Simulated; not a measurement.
## CaO (model cell, started as wurtzite): heat capacity C_V against temperature, fitted and tested on a withheld row

System: CaO (model cell, started as wurtzite), 2 Ca and 2 O in the cell, space group P6_3/mmc. Cell as run: a = 3.956, b = 3.956, c = 4.743 Å, angles 90.0, 90.0, 120.0°, 4 atoms. From the study “CaO (model cell, started as wurtzite): from the cell to its phonons”.

Method: DFT PBEsol, scalar-relativistic, plane waves, PAW; PAW set soft_1. Settings shared by all rows: cutoff 420 eV, 9×9×6 k-mesh, 3×3×2 q-mesh, fixed occupations, PAW set soft 1. The program's warnings: phonon interpolation lacks quadrupole term. Without the field, the optical modes at Γ span 201 to 379 cm⁻¹. With the macroscopic field of the longitudinal modes the top of the zone-centre spectrum lies at 558 cm⁻¹, against 379 cm⁻¹ without it. The starting cell was built on a prototype and not taken from a measurement, so the phase need not exist. These are harmonic frequencies at zero temperature: anharmonic shifts, linewidths and thermal expansion are left out.

Harmonic thermodynamic functions per atom, from the density of states. Interpolated from a 3×3×2 q mesh.

Results; the value marked ? is withheld:

```tsv
temperature (K)	heat capacity C_V (J/mol-atom/K)
0	0.00
50	2.02
100	8.05
200	17.15
300	20.86
400	22.50
500	23.33
600	?
700	24.10
800	24.29
900	24.42
1000	24.52
```

**Question.** Choose a law, fit it, and give the withheld heat capacity C_V (temperature = 600 K).

**Law.** At high temperature the harmonic heat capacity approaches 3R as C_V = 3R (1 − Θ²/20T² + b/T⁴), a parabola in 1/T², with Θ the second-moment Debye temperature. Only rows above 0.85 × 3R are used. In symbols, C_V = c0 + c1 w + c2 w², w = 10⁴/T², with heat capacity C_V in J/mol-atom/K.

**Fit.** Least squares on 6 rows gives c0 = 24.9349, c1 = -42.0719 and c2 = 49.7183.

```tsv
temperature (K)	w	computed	fit	computed − fit
400	0.0625	22.50	22.500	0.000
500	0.04	23.33	23.332	-0.002
700	0.020408	24.10	24.097	0.003
800	0.015625	24.29	24.290	0.000
900	0.012346	24.42	24.423	-0.003
1000	0.01	24.52	24.519	0.001
```

The intercept, 24.93, stands against 3R = 24.94 J/(mol K). From the linear term, Θ = √(−20 × 10⁴ c1 / c0) = 581 K.

**Prediction.** At temperature = 600 K, w = 0.027778, so the law predicts 23.805 J/mol-atom/K. The computed value is 23.80 J/mol-atom/K, within one unit of its last digit of the prediction. The row lies between fitted rows, so this is an interpolation. The miss is of the size of the rounding of the printed values.

Cost of the run (DFPT phonons, PBEsol, CaO, 4 atoms, k-mesh 9×9×6, cutoff 420 eV, q-mesh 3×3×2): 3.5 min of wall time on 4 threads of Arm Neoverse V1, shared host.

[Logs are printed without paths, hosts, clocks, repeated set-up lines and the standing remarks that a program may print on its own settings, such as how far it seeks lower states.]

[Hosts, paths, dates, database ids (printed as entryN), source tags and the programs' standing remarks are cut or masked in the printed files.]
